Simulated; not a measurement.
# The 1T-PdTe2 bilayer (AA) between two gates, part 3 of 3

Aim: screening and gap of the neutral 1T-PdTe2 bilayer (AA) between oppositely charged gates.

Plane-wave DFT, PBE-D3(BJ), built-in PAW (the session's first sound run).

So far. Step 7 (Gated layer, displacement field 3.62 V/nm): There is no gap.

## Step 8: Gated layer, displacement field -1.81 V/nm

Input file input.yaml:

```yaml
crystal:
  lattice:
    - [4.002086028, 0.0, 0.0]
    - [-2.001043014, 3.4659081684, 0.0]
    - [0.0, 0.0, 46.3301631305]
  atoms:
    - { symbol: Te, position: [0.6666666667, 0.3333333333, 0.4144168443] }
    - { symbol: Pd, position: [0.0, 0.0, 0.4449006076] }
    - { symbol: Te, position: [0.3333333333, 0.6666666667, 0.4744100046] }
    - { symbol: Te, position: [0.6666666667, 0.3333333333, 0.5255899954] }
    - { symbol: Pd, position: [0.0, 0.0, 0.5550993924] }
    - { symbol: Te, position: [0.3333333333, 0.6666666667, 0.5855831557] }
  periodic: [true, true, false]
  symmetry: { detect: true }
kpoints:
  mp_grid: { grid: [24, 24, 1] }
  band_path:
    path: [[0, 0, 0], [0.5, 0, 0], [0.33333333, 0.33333333, 0], [0, 0, 0]]
    npoints: 16
hamiltonian:
  xc: pbe
  dispersion: d3bj
scf:
  occupations: { method: fermi_dirac, width: 0.02585 }
  convergence: { dr2_threshold: 1.0e-10 }
output:
  forces: true
  eigenvalues: true
  dos: { projected: true, e_range: [-3, 3], de: 0.01 }
  write_potential: true
  write_density: true
  volumetric_format: npy
  elf: true
external_charges:
  - { charge: 0, barrier: 10, axis: 3, height: 30.63, sigma: 0.25 }
  - { charge: 0.013871, axis: 3, height: 32.13, sigma: 0.5 }
  - { charge: 0, barrier: 10, axis: 3, height: 15.7, sigma: 0.25 }
  - { charge: -0.013871, axis: 3, height: 14.2, sigma: 0.5 }
```

Command:

```console
$ dft run input.yaml --threads 4 --pin off --max-ram 16384MiB --backend cpu --events-out ev --progress --plain --runs-dir out
```

Numbers of over 12 decimals in the logs are rounded to 6 here.

The log of the run:

```text
[...]
Crystal: 6 atoms, lattice volume = 642.639 Å³
Basis set: ecut = 420 eV, 12647 PW (Γ), exchange–correlation on 54×54×640 points (8 copies of the dense FFT grid, shifted against one another)
Bands: 60, of which v1, the nominal top of the filled ones, is band 50 counted from 1 (49 counted from 0)
Symmetry: 6 space group operations
k-points: 61 of 576 (time reversal used)
[...]
--- Band table (eV; the first three rows and the last of 61) ---
  k-point 0: bands = [... 46 lower, -5.1245, -4.5476, -4.5476, -3.7123, -3.3037, -3.3037, -2.7355, -2.7355, ... 6 higher]
  k-point 1: bands = [... 46 lower, -5.1534, -4.6424, -4.5637, -3.6667, -3.3871, -3.3295, -2.8479, -2.7412, ... 6 higher]
  k-point 2: bands = [... 46 lower, -5.2379, -4.8911, -4.6165, -3.8876, -3.3963, -3.3009, -3.1380, -2.7557, ... 6 higher]
  k-point 60: bands = [... 46 lower, -6.9934, -6.5802, -6.3541, -6.3406, -4.5779, -4.5693, -2.9687, -2.9631, ... 6 higher]
[key lines of the parts left out:]
SCF converged after 13 iterations
Free energy (F): -41869.695968 eV
Fermi energy:    -4.544865 eV
```

The job ended after 2.5 min (4 threads of Arm Neoverse V1, shared host; peak memory 2.4 GiB).

There is no gap.

## Step 9: The series together

This step: plane-wave DFT, PBE-D3(BJ), built-in PAW; response to a displacement field between two gates.

The potential behind each gate is read from every run and counted from the uncharged case.

This step gave:

- electrostatic distance between the gates: 7.384 Å
- geometric distance between the gates: 17.93 Å

Electron's potential behind the upper gate less behind the lower, less the value without field. Table of step of the electron's potential energy between the gates by displacement field D/eps0:

```csv
displacement field D/eps0 (V/nm),step of the electron's potential energy between the gates (eV)
-1.81,-1.34
0.00,0
0.90,0.668
1.81,1.34
2.71,2.00
3.62,2.67
```

By hand: 3.62 V/nm over the 17.93 Å between the sheets would give 6.49 V in vacuum; the run has 2.67 V, as over 7.38 Å.

## Step 10: Varying the input

This step: plane-wave DFT, PBE-D3(BJ), built-in PAW, but for the change named below.

A run with a changed input: it repeats the earlier run at 0.905 V/nm with hamiltonian.dispersion from d3bj to d4, scf.lower_state_search to standard and kpoints.mp_grid.shift to [0.5, 0.5, 0.0].

input.yaml: that of step 8 with these lines changed.

```diff
@@ -15,3 +15,3 @@
 kpoints:
-  mp_grid: { grid: [24, 24, 1] }
+  mp_grid: { grid: [24, 24, 1], shift: [0.5, 0.5, 0.0] }
   band_path:
@@ -21,3 +21,3 @@
   xc: pbe
-  dispersion: d3bj
+  dispersion: d4
 scf:
@@ -25,2 +25,3 @@
   convergence: { dr2_threshold: 1.0e-10 }
+  lower_state_search: standard
 output:
@@ -28,3 +29,2 @@
   eigenvalues: true
-  dos: { projected: true, e_range: [-3, 3], de: 0.01 }
   write_potential: true
@@ -32,7 +32,6 @@
   volumetric_format: npy
-  elf: true
 external_charges:
   - { charge: 0, barrier: 10, axis: 3, height: 30.63, sigma: 0.25 }
-  - { charge: 0.013871, axis: 3, height: 32.13, sigma: 0.5 }
+  - { charge: -0.006935, axis: 3, height: 32.13, sigma: 0.5 }
   - { charge: 0, barrier: 10, axis: 3, height: 15.7, sigma: 0.25 }
-  - { charge: -0.013871, axis: 3, height: 14.2, sigma: 0.5 }
+  - { charge: 0.006935, axis: 3, height: 14.2, sigma: 0.5 }
```

The log of the run:

```text
Warning: crystal.symmetry: narrowed to the stabiliser of the k-point mesh — unitary ops 6 → 2; excluded 4 operations that carry a point of the 24×24×1 mesh (shift [0.5, 0.5, 0]) off the mesh (the run samples exactly the mesh kpoints.mp_grid names, as under crystal.symmetry.detect: false, and its converged state has the mesh's symmetry, not the crystal's; ε∞, the Born charges and the force constants of a linear response (`dielectric:` by the response, `phonons.method: dfpt`) are averaged over those of the crystal's operations that the state keeps within a tolerance, where `mesh_tensors`, `unaveraged_element` or `gamma_mean_max_change_ev_ang2` stands beside them; [rest of the remark cut]
[...]
Crystal: 6 atoms, lattice volume = 642.639 Å³
Basis set: ecut = 420 eV, 12647 PW (Γ), exchange–correlation on 54×54×640 points (8 copies of the dense FFT grid, shifted against one another)
Bands: 60, of which v1, the nominal top of the filled ones, is band 50 counted from 1 (49 counted from 0)
Symmetry: 2 space group operations
k-points: 156 of 576 (time reversal used)
[...]
SCF iter   1: F=—  HF=-41876.081472 eV  |F-HF|=—  |Δ(HF+E_count)|=         —  Δρ=7.02e-2  dr2=4.73e1  ethr=3.10e-3  ⟨swp⟩=23.4  Hψ=76775  notcnv=0  defer=1
[...]
SCF iter  13: F=-41869.774644 eV  HF=-41869.774644 eV  |F-HF|=1.29e-9  |Δ(HF+E_count)|=   1.64e-9  Δρ=7.60e-8  dr2=6.10e-11  ethr=1.00e-12  ⟨swp⟩=26.7  Hψ=92971  notcnv=0
SCF 1 converged in 13 iterations: F = -41869.774644 eV  dr2 = 6.10e-11
[...]
SCF converged after 13 iterations
Free energy (F): -41869.774644 eV
[...]
Internal energy: -41869.768312 eV  (E = F + TS)
E sigma→0 (E₀):  -41869.771478 eV
Entropy (-TS):   -0.006332 eV (-1.055 meV/atom)
Fermi energy:    -4.546471 eV
[...]
--- Forces (eV/Å), atoms and charges each counted from 1 ---
  atom   1  Te     0.00083122    -0.00047991     0.03970483
  atom   2  Pd    -0.00031077     0.00017942    -0.00452003
  atom   3  Te     0.00036114    -0.00020850    -0.02361911
  atom   4  Te    -0.00028735     0.00016590     0.02855140
  atom   5  Pd     0.00025652    -0.00014810     0.00414657
  atom   6  Te    -0.00085075     0.00049118    -0.04232092
  external charge   1     0.00000000     0.00000000     0.01717966
  external charge   2     0.00000000     0.00000000    -0.00031415
  external charge   3     0.00000000     0.00000000    -0.01912141
  external charge   4     0.00000000     0.00000000     0.00031319
  max |Σ_I F_I| component, the external charges' with the atoms': 1.41e-8 eV/Å
--- Band table (eV; the first three rows and the last of 156) ---
  k-point 0: bands = [... 46 lower, -5.1463, -4.6121, -4.5627, -3.6680, -3.3669, -3.3281, -2.8125, -2.7440, ... 6 higher]
  k-point 1: bands = [... 46 lower, -5.2310, -4.8062, -4.6218, -3.7952, -3.4299, -3.3211, -3.0281, -2.7730, ... 6 higher]
  k-point 2: bands = [... 46 lower, -5.3684, -5.0566, -4.7118, -4.1942, -3.5642, -3.3546, -3.1224, -2.7907, ... 6 higher]
  k-point 155: bands = [... 46 lower, -7.1504, -6.8515, -6.4247, -5.5054, -3.9992, -3.7797, -3.1729, -2.6441, ... 6 higher]
```

It took 5.7 min on 4 threads; peak memory 3.7 GiB; 23 min of CPU time.

Numbers from this step:

```yaml
energy_at_zero_smearing: -41869.7715 eV
potential_beyond_the_upper_barrier_and_gate_less_the_barrier_from_the_fermi_level: 4.880 eV
```

Electronic bands along the path, in eV, zero at the Fermi level:

```csv
point,band 47,band 48,band 49,band 50,band 51,band 52,band 53,band 54
Γ,-0.58,0.00,0.00,0.84,1.24,1.24,1.81,1.81
halfway,-1.33,-1.27,-0.75,-0.16,-0.07,0.86,1.50,1.79
M,-2.62,-2.32,-1.89,-0.97,0.55,0.77,1.38,1.90
halfway,-2.55,-2.17,-1.73,-1.32,0.29,0.60,1.05,1.78
K,-2.45,-2.03,-1.80,-1.80,-0.03,-0.02,1.58,1.58
halfway,-1.46,-1.30,-1.10,-0.48,0.44,0.75,0.84,1.88
Γ,-0.58,0.00,0.00,0.84,1.24,1.24,1.81,1.81
```

```csv
quantity,this run,earlier run,difference
"potential beyond the upper barrier and gate, less the barrier, from the Fermi level (eV)",4.880,4.877,0.0031
```

Nothing in the table moves by 0.01 in its unit.

## Step 11: Results

| Property | Result |
| --- | --- |
| gap with uncharged gates | none |
| electrostatic distance between the gates | 7.38 Å |
| geometric distance between the gates | 17.9 Å |
| gap at 3.62 V/nm | none |

The stack has no gap, with or without a field of 3.6 V/nm. The layers screen the field: the voltage is that of a vacuum gap 10.5 Å narrower than the real distance. The gates are charged sheets behind model barriers, not atoms. Gaps are the smaller of those on the path and on the mesh; band edges between these points would make them smaller still. The main runs have no spin polarisation; a magnetic state could lie lower and would change these results. Spin-orbit coupling is left out, which matters for the bands of elements this heavy. After relaxation neighbouring layers come as close as 2.4 Å along the normal, so they are bonded in part and no longer a van der Waals stack.

[Logs are printed without paths, hosts, clocks, repeated set-up lines and the standing remarks that a program may print on its own settings, such as how far it seeks lower states.]

[Hosts, paths, dates, database ids (printed as entryN), source tags and the programs' standing remarks are cut or masked in the printed files.]

[Maps of the electrostatic potential energy from the program leave out the sawtooth potential of an applied field or a dipole correction, so their vacuum need not be flat; planar profiles and work functions include it.]
